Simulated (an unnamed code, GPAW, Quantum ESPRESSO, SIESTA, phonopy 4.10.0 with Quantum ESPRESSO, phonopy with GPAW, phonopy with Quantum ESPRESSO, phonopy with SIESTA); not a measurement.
**Ca3Hf (Fm-3m): frozen phonons in the unit cell**

Wanted: relaxed cell and Γ modes of Ca3Hf (Fm-3m), from more than one program.

Calculated with Quantum ESPRESSO 7.5; DFT PBE, scalar-relativistic, plane waves, JTH PAW pseudopotentials (first level).

The structure was built from a prototype and need not be the compound's stable phase.

## 1. Set-up

The structure is cubic, space group Fm-3m (No. 225). Conventional cell: a = 8.289 Å, b = 8.289 Å, c = 8.289 Å, α = 90.00°, β = 90.00°, γ = 90.00°. Nearest to Hf lie 8 Ca at 3.59 Å. Ca has 8 Ca at 3.59 Å nearest. Ca has 4 Ca at 3.59 Å and 4 Hf at 3.59 Å nearest. Farther neighbours are not listed.

## 2. A first look

A cheap run with smearing and empty bands tells whether the crystal has a gap, which sets the smearing width and the k meshes later on.

This step: DFT PBE, scalar-relativistic, plane waves, PAW; PAW set soft_1 (unnamed code).

The input, input.yaml:

```yaml
crystal:
  lattice:
    - [-4.14439171, 0.0, 4.14439171]
    - [0.0, 4.14439171, 4.14439171]
    - [-4.14439171, 4.14439171, 0.0]
  atoms:
    - { symbol: Hf, position: [0.0, 0.0, 0.0] }
    - { symbol: Ca, position: [0.5, 0.5, 0.5] }
    - { symbol: Ca, position: [0.75, 0.75, 0.75] }
    - { symbol: Ca, position: [0.25, 0.25, 0.25] }
kpoints:
  mp_grid: { grid: [4, 4, 4] }
hamiltonian:
  xc: pbe
  pseudopotentials: { kind: paw, paw: { folder: soft_1 } }
scf:
  occupations: { method: gaussian, width: 0.1 }
output:
  forces: true
  stress: true
  eigenvalues: true
```

The run is started by

```console
dft run input.yaml --threads 4 --pin off --max-ram 9216MiB --backend cpu --events-out ev --progress --plain --runs-dir out
```

Numbers of over 12 decimals in the logs are rounded to 6 here.

Output:

```text
Engine: dft, aarch64-unknown-linux-gnu
Pseudopotentials: kind: paw
Pseudopotential: Hf, paw, valence charge 26, recommended cutoff 420 eV (normal), soft_1/Hf.paw
Pseudopotential: Ca, paw, valence charge 10, recommended cutoff 420 eV (normal), soft_1/Ca.paw
Functional definition: PBE
  parameter kappa = 0.804
  parameter beta = 0.066725
  exchange = pbe_x(kappa = kappa, mu = beta*pi^2/3)
  correlation = pbe_c(beta = beta)
Crystal: 4 atoms, lattice volume = 142.368 Å³
Basis set: ecut = 420 eV, 2733 PW (Γ), exchange–correlation on 80×80×80 points (8 copies of the dense FFT grid, shifted against one another)
Bands: 34, of which v1, the nominal top of the filled ones, is band 28 counted from 1 (27 counted from 0)
Symmetry: 48 space group operations
Space group: Fm-3m (ITA 225), of the structure as read, at distance tolerance 5.2e-5 Å
k-points: 8 of 64
[...]
Σ components = -21170.840289   (vs F -21170.840289, Δ=0.00e0)
--- Forces (eV/Å), atoms counted from 1 ---
  atom   1  Hf    -0.00000000    -0.00000000     0.00000000
  atom   2  Ca    -0.00000000    -0.00000000     0.00000000
  atom   3  Ca     0.00000000     0.00000000    -0.00000000
  atom   4  Ca    -0.00000000     0.00000000     0.00000000
  max |Σ_I F_I| component: 2.31e-18 eV/Å
--- Stress (GPa, compression-positive) ---
       -1.517216       0.000000      -0.000000
        0.000000      -1.517216      -0.000000
        0.000000       0.000000      -1.517216
  P = ⅓ Tr σ = -1.5172 GPa (-15.172 kbar)
--- Band table (eV; the first three rows and the last of 8) ---
  k-point 0: bands = [... 24 lower, 6.6794, 6.6794, 7.0134, 7.0134, 7.0134, 7.6725, 7.6725, 7.6725, ... 2 higher]
  k-point 1: bands = [... 24 lower, 6.2208, 6.7953, 6.7953, 7.0998, 7.1423, 7.1423, 7.6963, 7.6963, ... 2 higher]
  k-point 2: bands = [... 24 lower, 4.8076, 6.8847, 6.8847, 7.1439, 7.4243, 7.4243, 7.6665, 7.6665, ... 2 higher]
  k-point 7: bands = [... 24 lower, 5.5829, 5.6144, 5.6144, 7.3939, 7.6240, 7.6240, 7.7733, 7.8155, ... 2 higher]
[key lines of the parts left out:]
SCF converged after 10 iterations
Free energy (F): -21170.840289 eV
Fermi energy:    7.173268 eV
```

Wall time 0.82 s (4 threads of Arm Neoverse V2, shared host); peak memory 0.42 GiB; 2.7 s of CPU time.

Worked out from the results:

- pressure: -1.517 GPa
- volume per atom: 35.59 Å³
- gap on the k-mesh: 0 eV

No gap opens on this mesh, so smearing is kept; the start stands at -1.5 GPa.

## 3. Relaxing the cell, Quantum ESPRESSO PBE

A level has its own equilibrium cell, which is sought here; levels that aren't relaxed below take the first one's cell. Plane waves with JTH PAW potentials: the basis doesn't move with the atoms and converges with the cutoff.

This step: DFT PBE, scalar-relativistic, plane waves, JTH PAW pseudopotentials (Quantum ESPRESSO 7.5).

The input, relax.py:

```python
import os
import numpy as np
from ase.io import read, write
from ase.calculators.espresso import Espresso, EspressoProfile
from ase.constraints import FixSymmetry
from ase.optimize import BFGS
from ase.filters import FrechetCellFilter

def calculator(label):
    return Espresso(profile=EspressoProfile(command='mpirun -n 4 pw.x -nk 4', pseudo_dir=os.path.abspath('pseudo')), directory=label,
                    pseudopotentials={'Hf': 'Hf.upf', 'Ca': 'Ca.upf'}, kpts=(10, 10, 10),
                    input_data=dict(ecutwfc=54.0, ecutrho=270.0, occupations='smearing', smearing='fd', degauss=0.00735, conv_thr=1e-10,
                                    mixing_beta=0.7, electron_maxstep=200, tprnfor=True, tstress=True, disk_io='none'))

atoms = read('POSCAR')
atoms.set_constraint(FixSymmetry(atoms, symprec=1e-3))
atoms.calc = calculator('relax')
opt = BFGS(FrechetCellFilter(atoms), trajectory='relax.traj')
if not opt.run(fmax=0.002, steps=80):
    raise RuntimeError('relaxation not converged')
print('cell', atoms.cell.cellpar().round(4), 'volume per atom', round(atoms.get_volume() / len(atoms), 4))
```

The input, POSCAR:

```
Hf Ca
 1.0000000000000000
    -4.1443917099999998    0.0000000000000000    4.1443917099999998
     0.0000000000000000    4.1443917099999998    4.1443917099999998
    -4.1443917099999998    4.1443917099999998    0.0000000000000000
 Hf  Ca 
   1   3
Direct
 -0.0000000000000000  0.0000000000000000 -0.0000000000000000
  0.5000000000000000  0.5000000000000000  0.5000000000000000
  0.7500000000000000  0.7500000000000000  0.7499999999999999
  0.2500000000000000  0.2500000000000000  0.2500000000000000
```

The run is started by

```console
python relax.py
```

Output:

```text
[clock times left out]
Step          Energy          fmax
BFGS:    0   -14920.631752        0.332804
BFGS:    1   -14920.636092        0.313449
BFGS:    2   -14920.668435        0.006301
BFGS:    3   -14920.668633        0.000308
cell [ 5.7447  5.7447  5.7447 60.     60.     60.    ] volume per atom 33.5134
```

Relaxation path:

```
step  energy less that of the first step (eV)  volume (Å³)
   1                                   0.0000       142.37
   2                                  -0.0043       141.86
   3                                  -0.0367       133.90
   4                                  -0.0369       134.05
```

```csv
"conventional cell, symmetrised",before,after,change
a (Å),8.289,8.124,-2.0 %
b (Å),8.289,8.124,-2.0 %
c (Å),8.289,8.124,-2.0 %
volume (Å³/atom),35.59,33.51,-5.8 %
```

The relaxed structure:

```
Hf Ca
1.0
    -4.06209    0.00000    4.06209
     0.00000    4.06209    4.06209
    -4.06209    4.06209    0.00000
Hf Ca
1 3
Direct
  0.00000 0.00000 0.00000
  0.50000 0.50000 0.50000
  0.75000 0.75000 0.75000
  0.25000 0.25000 0.25000
```

Worked out from the results:

| Property | Result |
| --- | --- |
| volume per atom | 33.51 Å³ |

The cutoff is raised for this step, since the stress converges more slowly than the forces and a low one would shrink the cell.

## 4. Forces on displaced atoms, Quantum ESPRESSO PBE (own cell)

At the zone centre all cells move alike, so single atoms of the unit cell are moved, by 0.01 Å along the few directions that symmetry leaves unlike.

The input, forces.py:

```python
import os
import numpy as np
from ase.io import read, write
from ase.calculators.espresso import Espresso, EspressoProfile
from glob import glob

def calculator(label):
    return Espresso(profile=EspressoProfile(command='mpirun -n 4 pw.x -nk 4', pseudo_dir=os.path.abspath('pseudo')), directory=label,
                    pseudopotentials={'Hf': 'Hf.upf', 'Ca': 'Ca.upf'}, kpts=(10, 10, 10),
                    input_data=dict(ecutwfc=40.0, ecutrho=200.0, occupations='smearing', smearing='fd', degauss=0.00735, conv_thr=1e-10,
                                    mixing_beta=0.7, electron_maxstep=200, tprnfor=True, tstress=False, disk_io='none'))

forces = []
for name in sorted(glob('POSCAR-*')):
    atoms = read(name, format='vasp')
    atoms.calc = calculator(name.replace('POSCAR', 'disp'))
    forces.append(atoms.get_forces())
    print(name, 'energy', round(atoms.get_potential_energy(), 6), 'eV  largest force', round(float(abs(forces[-1]).max()), 5), 'eV/A', flush=True)
np.save('forces.npy', np.array(forces))
```

The input, POSCAR:

```
Hf Ca
 1.0000000000000000
    -4.0620897000000005    0.0000000000000000    4.0620897000000005
     0.0000000000000000    4.0620897000000005    4.0620897000000005
    -4.0620897000000005    4.0620897000000014    0.0000000000000000
 Hf  Ca 
   1   3
Direct
 -0.0000000000000000  0.0000000000000000 -0.0000000000000000
  0.4999999999999999  0.5000000000000000  0.5000000000000001
  0.7500000000000001  0.7500000000000001  0.7499999999999998
  0.2499999999999999  0.2500000000000000  0.2500000000000001
```

The input, displace.py:

```python
import phonopy
from phonopy.interface.calculator import read_crystal_structure, write_supercells_with_displacements

cell, info = read_crystal_structure('POSCAR', interface_mode='vasp')
ph = phonopy.Phonopy(cell, supercell_matrix=[1, 1, 1], primitive_matrix='P')
ph.generate_displacements(distance=0.01)
write_supercells_with_displacements('vasp', ph.supercell, ph.supercells_with_displacements)
ph.save('phonopy_disp.yaml')
print(len(ph.supercells_with_displacements), 'displaced supercells of', len(ph.supercell), 'atoms')
```

The run is started by

```console
python displace.py
python forces.py
```

Output:

```text
POSCAR-001 energy -14920.642657 eV  largest force 0.01821 eV/A
POSCAR-002 energy -14920.642646 eV  largest force 0.01968 eV/A
POSCAR-003 energy -14920.642625 eV  largest force 0.02264 eV/A
```

The largest force components lie between 0.018 and 0.023 eV/Å. The forces are taken at 40 Ry, well under the cutoff of the relaxation, so they carry a larger basis error.

## 5. From forces to phonons, Quantum ESPRESSO PBE (own cell)

Forces over shifts give the constants, symmetry fills in the rest, and the drift of the forces is removed so that the acoustic modes vanish at Γ.

The input, phonons.py:

```python
import numpy as np
import phonopy

ph = phonopy.load('phonopy_disp.yaml', produce_fc=False, is_nac=False)
f = np.load('forces.npy')
ph.forces = f - f.mean(axis=1, keepdims=True)
ph.produce_force_constants()
ph.symmetrize_force_constants()
ph.run_qpoints([[0, 0, 0]])
print('THz', np.round(ph.qpoints.frequencies[0], 3))
ph.set_irreps([0, 0, 0], degeneracy_tolerance=0.05)
ph.show_irreps()
```

The run is started by

```console
python phonons.py
```

Output:

```text
THz [0.    0.    0.    2.677 2.677 2.677 4.624 4.624 4.624 5.565 5.565 5.565]

-------------------------------
  Irreducible representations
-------------------------------
q-point: [0. 0. 0.]
Point group: m-3m
Point group at q-point: m-3m

Original rotation matrices:

     1         2         3         4         5         6
 --------  --------  --------  --------  --------  --------
  1  0  0  -1  0  0   1  1  1  -1 -1 -1   0  1  0   0 -1  0
  0  1  0   0 -1  0   0  0 -1   0  0  1   1  0  0  -1  0  0
  0  0  1   0  0 -1  -1  0  0   1  0  0  -1 -1 -1   1  1  1

     7         8         9        10        11        12
 --------  --------  --------  --------  --------  --------
  0  0 -1   0  0  1   0  0  1   0  0 -1  -1  0  0   1  0  0
  1  1  1  -1 -1 -1  -1 -1 -1   1  1  1   0 -1  0   0  1  0
  0 -1  0   0  1  0   1  0  0  -1  0  0   1  1  1  -1 -1 -1

    13        14        15        16        17        18
 --------  --------  --------  --------  --------  --------
 -1 -1 -1   1  1  1   0 -1  0   0  1  0   0  0  1   0  0 -1
  0  0  1   0  0 -1  -1  0  0   1  0  0   0  1  0   0 -1  0
  0  1  0   0 -1  0   0  0 -1   0  0  1  -1 -1 -1   1  1  1

    19        20        21        22        23        24
 --------  --------  --------  --------  --------  --------
 -1  0  0   1  0  0  -1 -1 -1   1  1  1   0 -1  0   0  1  0
  0  0 -1   0  0  1   1  0  0  -1  0  0   1  1  1  -1 -1 -1
  0 -1  0   0  1  0   0  0  1   0  0 -1  -1  0  0   1  0  0

    25        26        27        28        29        30
 --------  --------  --------  --------  --------  --------
  1  0  0  -1  0  0   1  1  1  -1 -1 -1   0  1  0   0 -1  0
 -1 -1 -1   1  1  1   0 -1  0   0  1  0   0  0  1   0  0 -1
  0  1  0   0 -1  0   0  0 -1   0  0  1   1  0  0  -1  0  0

    31        32        33        34        35        36
 --------  --------  --------  --------  --------  --------
  0  0 -1   0  0  1  -1 -1 -1   1  1  1   0 -1  0   0  1  0
[...]
37        38        39        40        41        42
 --------  --------  --------  --------  --------  --------
[...]
43        44        45        46        47        48
 --------  --------  --------  --------  --------  --------
[...]
Transformation matrix:

-0.500  0.000 -0.500
 0.000  0.500  0.500
 0.500  0.500  0.000

Rotation matrices after transformation matrix:

     E         i        C4        S4       C4^2       sgh
 --------  --------  --------  --------  --------  --------
[...]
C4        S4       C4^2       sgh       C2        sgd
 --------  --------  --------  --------  --------  --------
[...]
C4^2       sgh       C2        sgd       C3        S6
 --------  --------  --------  --------  --------  --------
[...]
C2        sgd       C3        S6        C4        S4
 --------  --------  --------  --------  --------  --------
[...]
C3        S6        C2        sgd       C3        S6
 --------  --------  --------  --------  --------  --------
[...]
C4        S4        C3        S6        C4        S4
 --------  --------  --------  --------  --------  --------
[...]
0  1  0   0 -1  0   0  0  1   0  0 -1   0  0  1   0  0 -1
  1  0  0  -1  0  0   1  0  0  -1  0  0   0 -1  0   0  1  0

    C3        S6        C2        sgd       C3        S6
 --------  --------  --------  --------  --------  --------
  0 -1  0   0  1  0  -1  0  0   1  0  0   0 -1  0   0  1  0
  0  0  1   0  0 -1   0  0  1   0  0 -1   0  0 -1   0  0  1
 -1  0  0   1  0  0   0  1  0   0 -1  0   1  0  0  -1  0  0

    C2        sgd       C3        S6        C4        S4
 --------  --------  --------  --------  --------  --------
 -1  0  0   1  0  0   0  1  0   0 -1  0   1  0  0  -1  0  0
  0  0 -1   0  0  1   0  0 -1   0  0  1   0  0 -1   0  0  1
  0 -1  0   0  1  0  -1  0  0   1  0  0   0  1  0   0 -1  0

Character table:

  1 (   0.000): T1u
    ( 3,   0.0) ( 3, 180.0) ( 1,   0.0) ( 1, 180.0) ( 1, 180.0) ( 1,   0.0)
    ( 1,   0.0) ( 1, 180.0) ( 1, 180.0) ( 1,   0.0) ( 1, 180.0) ( 1,   0.0)
    ( 1, 180.0) ( 1,   0.0) ( 1, 180.0) ( 1,   0.0) ( 0,   0.0) ( 0,   0.0)
    ( 1, 180.0) ( 1,   0.0) ( 0,   0.0) ( 0,   0.0) ( 1,   0.0) ( 1, 180.0)
    ( 0,   0.0) ( 0,   0.0) ( 1, 180.0) ( 1,   0.0) ( 0,   0.0) ( 0,   0.0)
    ( 1,   0.0) ( 1, 180.0) ( 0,   0.0) ( 0,   0.0) ( 1,   0.0) ( 1, 180.0)
    ( 0,   0.0) ( 0,   0.0) ( 1, 180.0) ( 1,   0.0) ( 0,   0.0) ( 0,   0.0)
    ( 1, 180.0) ( 1,   0.0) ( 0,   0.0) ( 0,   0.0) ( 1,   0.0) ( 1, 180.0)

  4 (   2.677): T1u
    ( 3,   0.0) ( 3, 180.0) ( 1,   0.0) ( 1, 180.0) ( 1, 180.0) ( 1,   0.0)
    ( 1,   0.0) ( 1, 180.0) ( 1, 180.0) ( 1,   0.0) ( 1, 180.0) ( 1,   0.0)
    ( 1, 180.0) ( 1,   0.0) ( 1, 180.0) ( 1,   0.0) ( 0,   0.0) ( 0,   0.0)
    ( 1, 180.0) ( 1,   0.0) ( 0,   0.0) ( 0,   0.0) ( 1,   0.0) ( 1, 180.0)
    ( 0,   0.0) ( 0,   0.0) ( 1, 180.0) ( 1,   0.0) ( 0,   0.0) ( 0,   0.0)
    ( 1,   0.0) ( 1, 180.0) ( 0,   0.0) ( 0,   0.0) ( 1,   0.0) ( 1, 180.0)
    ( 0,   0.0) ( 0,   0.0) ( 1, 180.0) ( 1,   0.0) ( 0,   0.0) ( 0,   0.0)
    ( 1, 180.0) ( 1,   0.0) ( 0,   0.0) ( 0,   0.0) ( 1,   0.0) ( 1, 180.0)

  7 (   4.624): T2g
[...]
10 (   5.565): T1u
    ( 3,   0.0) ( 3, 180.0) ( 1,   0.0) ( 1, 180.0) ( 1, 180.0) ( 1,   0.0)
    ( 1,   0.0) ( 1, 180.0) ( 1, 180.0) ( 1,   0.0) ( 1, 180.0) ( 1,   0.0)
    ( 1, 180.0) ( 1,   0.0) ( 1, 180.0) ( 1,   0.0) ( 0,   0.0) ( 0,   0.0)
    ( 1, 180.0) ( 1,   0.0) ( 0,   0.0) ( 0,   0.0) ( 1,   0.0) ( 1, 180.0)
    ( 0,   0.0) ( 0,   0.0) ( 1, 180.0) ( 1,   0.0) ( 0,   0.0) ( 0,   0.0)
    ( 1,   0.0) ( 1, 180.0) ( 0,   0.0) ( 0,   0.0) ( 1,   0.0) ( 1, 180.0)
    ( 0,   0.0) ( 0,   0.0) ( 1, 180.0) ( 1,   0.0) ( 0,   0.0) ( 0,   0.0)
    ( 1, 180.0) ( 1,   0.0) ( 0,   0.0) ( 0,   0.0) ( 1,   0.0) ( 1, 180.0)
```

Numbers from this step:

```
highest optical zone-centre mode (no LO-TO term) : 185.6 cm⁻¹
lowest optical zone-centre mode                  : 89.31 cm⁻¹
```

No LO-TO term; unit eigenvectors of the mass-weighted matrix. Modes at Γ, with each element's share of the kinetic energy:

```csv
mode,frequency (cm⁻¹),symmetry,Hf %,Ca %
1,0.0,T1u,60,40
2,0.0,T1u,60,40
3,0.0,T1u,60,40
4,89.3,T1u,38,62
5,89.3,T1u,38,62
6,89.3,T1u,38,62
7,154.2,T2g,0,100
8,154.2,T2g,0,100
9,154.2,T2g,0,100
10,185.6,T1u,3,97
11,185.6,T1u,3,97
12,185.6,T1u,3,97
```

Displacements in mode 6 (89.3 cm⁻¹), the largest set to 1:
```
Hf1  0.00 -0.01 -0.45
Ca2  0.00  0.03  1.00
Ca3  0.00  0.01  0.50
Ca4  0.00  0.01  0.50
```

Displacements in mode 12 (185.6 cm⁻¹), the largest set to 1:
```
Hf1  0.00  0.01  0.12
Ca2  0.00  0.10  1.00
Ca3  0.00 -0.07 -0.76
Ca4  0.00 -0.07 -0.76
```

The lowest optical mode at Γ lies at 89 cm⁻¹.

## 6. Relaxing the cell, GPAW PBE

A level has its own equilibrium cell, which is sought here; levels that aren't relaxed below take the first one's cell. Plane waves don't move with the atoms and converge with the cutoff; the PAW setups add fixed atomic parts.

This step: DFT PBE, scalar-relativistic, plane waves, GPAW PAW setups (GPAW 26.7.0).

The input, relax.py:

```python
import os
import numpy as np
from ase.io import read, write
from gpaw import GPAW, PW, FermiDirac
from ase.constraints import FixSymmetry
from ase.optimize import BFGS
from ase.filters import FrechetCellFilter

def calculator(label):
    return GPAW(mode=PW(650), xc='PBE', kpts={'size': (10, 10, 10), 'gamma': True}, occupations=FermiDirac(0.1),
                convergence={'forces': 1e-4, 'density': 1e-7}, maxiter=200, txt=label + '.txt')

atoms = read('POSCAR')
atoms.set_constraint(FixSymmetry(atoms, symprec=1e-3))
atoms.calc = calculator('relax')
opt = BFGS(FrechetCellFilter(atoms), trajectory='relax.traj')
if not opt.run(fmax=0.002, steps=80):
    raise RuntimeError('relaxation not converged')
print('cell', atoms.cell.cellpar().round(4), 'volume per atom', round(atoms.get_volume() / len(atoms), 4))
```

POSCAR is that of step 4.

The run is started by

```console
mpirun -n 4 gpaw python relax.py
```

Output:

```text
[clock times left out]
Step          Energy          fmax
BFGS:    0      -11.806434        0.043255
BFGS:    1      -11.806524        0.040541
BFGS:    2      -11.807227        0.000243
cell [ 5.7588  5.7588  5.7588 60.     60.     60.    ] volume per atom 33.7619
cell [ 5.7588  5.7588  5.7588 60.     60.     60.    ] volume per atom 33.7619
cell [ 5.7588  5.7588  5.7588 60.     60.     60.    ] volume per atom 33.7619
cell [ 5.7588  5.7588  5.7588 60.     60.     60.    ] volume per atom 33.7619
```

Relaxation path:

| step | energy less that of the first step (eV) | volume (Å³) |
| --- | --- | --- |
| 1 | 0.0000 | 134.05 |
| 2 | -0.0001 | 134.12 |
| 3 | -0.0008 | 135.05 |

| conventional cell, symmetrised | before | after | change |
| --- | --- | --- | --- |
| a (Å) | 8.124 | 8.144 | +0.2 % |
| b (Å) | 8.124 | 8.144 | +0.2 % |
| c (Å) | 8.124 | 8.144 | +0.2 % |
| volume (Å³/atom) | 33.51 | 33.76 | +0.7 % |

Final coordinates:

```xyz
4
Lattice="-4.0721 0.0000 4.0721 0.0000 4.0721 4.0721 -4.0721 4.0721 0.0000" Properties=species:S:1:pos:R:3 pbc="T T T"
Hf    0.0000    0.0000    0.0000
Ca   -4.0721    4.0721    4.0721
Ca   -6.1082    6.1082    6.1082
Ca   -2.0361    2.0361    2.0361
```

Worked out from the results:

| Property | Result |
| --- | --- |
| volume per atom | 33.76 Å³ |

Its volume is 0.7 % above that of the first level. The cutoff is raised for this step, since the stress converges more slowly than the forces and a low one would shrink the cell.

[end of part 1 of 3]

[Host names and launcher messages were left out of these logs when they were recorded.]

[Logs are printed without paths, hosts, clocks, repeated set-up lines and the standing remarks that a program may print on its own settings, such as how far it seeks lower states.]

[Hosts, paths, dates, database ids (printed as entryN), source tags and the programs' standing remarks are cut or masked in the printed files.]
